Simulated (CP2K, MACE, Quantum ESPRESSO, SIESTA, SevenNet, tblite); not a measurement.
# Predicting plane-wave site energies from CP2K double zeta, BLYP+D3(BJ): S in place of Se in twisted Janus MoSSe bilayer, 21.79° (42 atoms)

The cell holds 42 atoms: 14 Mo, 14 S and 14 Se. Its edges and angles: a = 8.519 Å, b = 8.519 Å, c = 21.660 Å, α = 90.0°, β = 90.0°, γ = 120.0°. It derives from MoSeS (Janus MoSSe). Janus MoSSe (a = 3.22 Å) under Janus MoSSe (a = 3.22 Å), bilayer, commensurate cell of 7 unit cells a layer, twist 21.79 deg; facing planes 3.2 Å apart; 12 Å of vacuum; layers as built, displaced by a Gaussian of 0.01 Å. Then the atoms were relaxed with SevenNet 0 in the fixed cell. Regions: layer 1, 21 atoms (7 Mo, 7 S and 7 Se); layer 2, 21 atoms (7 Mo, 7 S and 7 Se). Vacuum lies along c.

Calculated with Quantum ESPRESSO 7.5: PBE+D3(BJ); plane waves, SSSP efficiency, 45/360 Ry; k-points Γ. The cheaper level is BLYP+D3(BJ); DZVP-MOLOPT-SR, GTH-BLYP potentials, 600 Ry; k-points Γ. Each row is one cell with S in place of Se, relaxed with SevenNet 0; both levels solve the same cells, and energies are counted from site Se12 at each level.

| energy from CP2K double zeta, BLYP+D3(BJ) (eV) | energy from plane waves (eV) | site |
| --- | --- | --- |
| 0.000 | 0 | Se12 |
| 0.003 | 2.48e-4 | Se21 |
| 0.034 | 0.02019 | Se24 |
| 0.050 | ? | ? |
| 0.052 | 0.02365 | Se42 |

**Question.** Fit a straight line to the rows given and interpolate to the withheld row.

Worked fit:

Take u as the energy from CP2K double zeta, BLYP+D3(BJ) and v as that from plane waves.

| u (eV) | v (eV) |
| --- | --- |
| 0 | 0 |
| 0.00331200 | 2.4800e-4 |
| 0.0338490 | 0.0201850 |
| 0.0515470 | 0.0236500 |

With n = 4: mean u = 0.0221770, mean v = 0.0110207, Σ(u − ū)² = 0.0018465, Σ(u − ū)(v − v̄) = 9.255e-4. Slope b = 9.255e-4 / 0.0018465 = 0.50122; intercept a = v̄ − b ū = -9.479e-5.

At the withheld site u = 0.05014, and v = a + b u.

Prediction at 0.050: 0.02504 eV. The run gave 0.02331 eV, so the fit is high by 0.0017 eV (7.4 % of the value).

The slope of 0.50 says that CP2K double zeta, BLYP+D3(BJ) stretches the spread of the sites. Taken as it stands, without the line, its value misses the withheld site by 0.027 eV. Among the rows given, the largest miss of the fit is at 0.034, by 0.0033 eV (14 % of the range of the table).

Limits: Few sites, one cell. The geometries are those of SevenNet 0, not of DFT.

Wall times in the study that this comes from, which may hold more runs than are used here (42 atoms), on shared hosts:

| program | run | level | formula | k-mesh | basis | hardware | runs | wall time |
| --- | --- | --- | --- | --- | --- | --- | --- | --- |
| Quantum ESPRESSO's pw.x | SCF | PBE+D3(BJ) | MoSeS | 1×1×1 | – | 2 MPI ranks of Arm Neoverse V2 | 1 | 4.5 min |
| Quantum ESPRESSO's pw.x | SCF | PBE+D3(BJ) | Mo14Se13S15 | 1×1×1 | – | 2 MPI ranks of Arm Neoverse V2 | 5 | 4.4 to 4.8 min each |

[Hosts, paths, dates, database ids (printed as entryN), source tags and the programs' standing remarks are cut or masked in the printed files.]
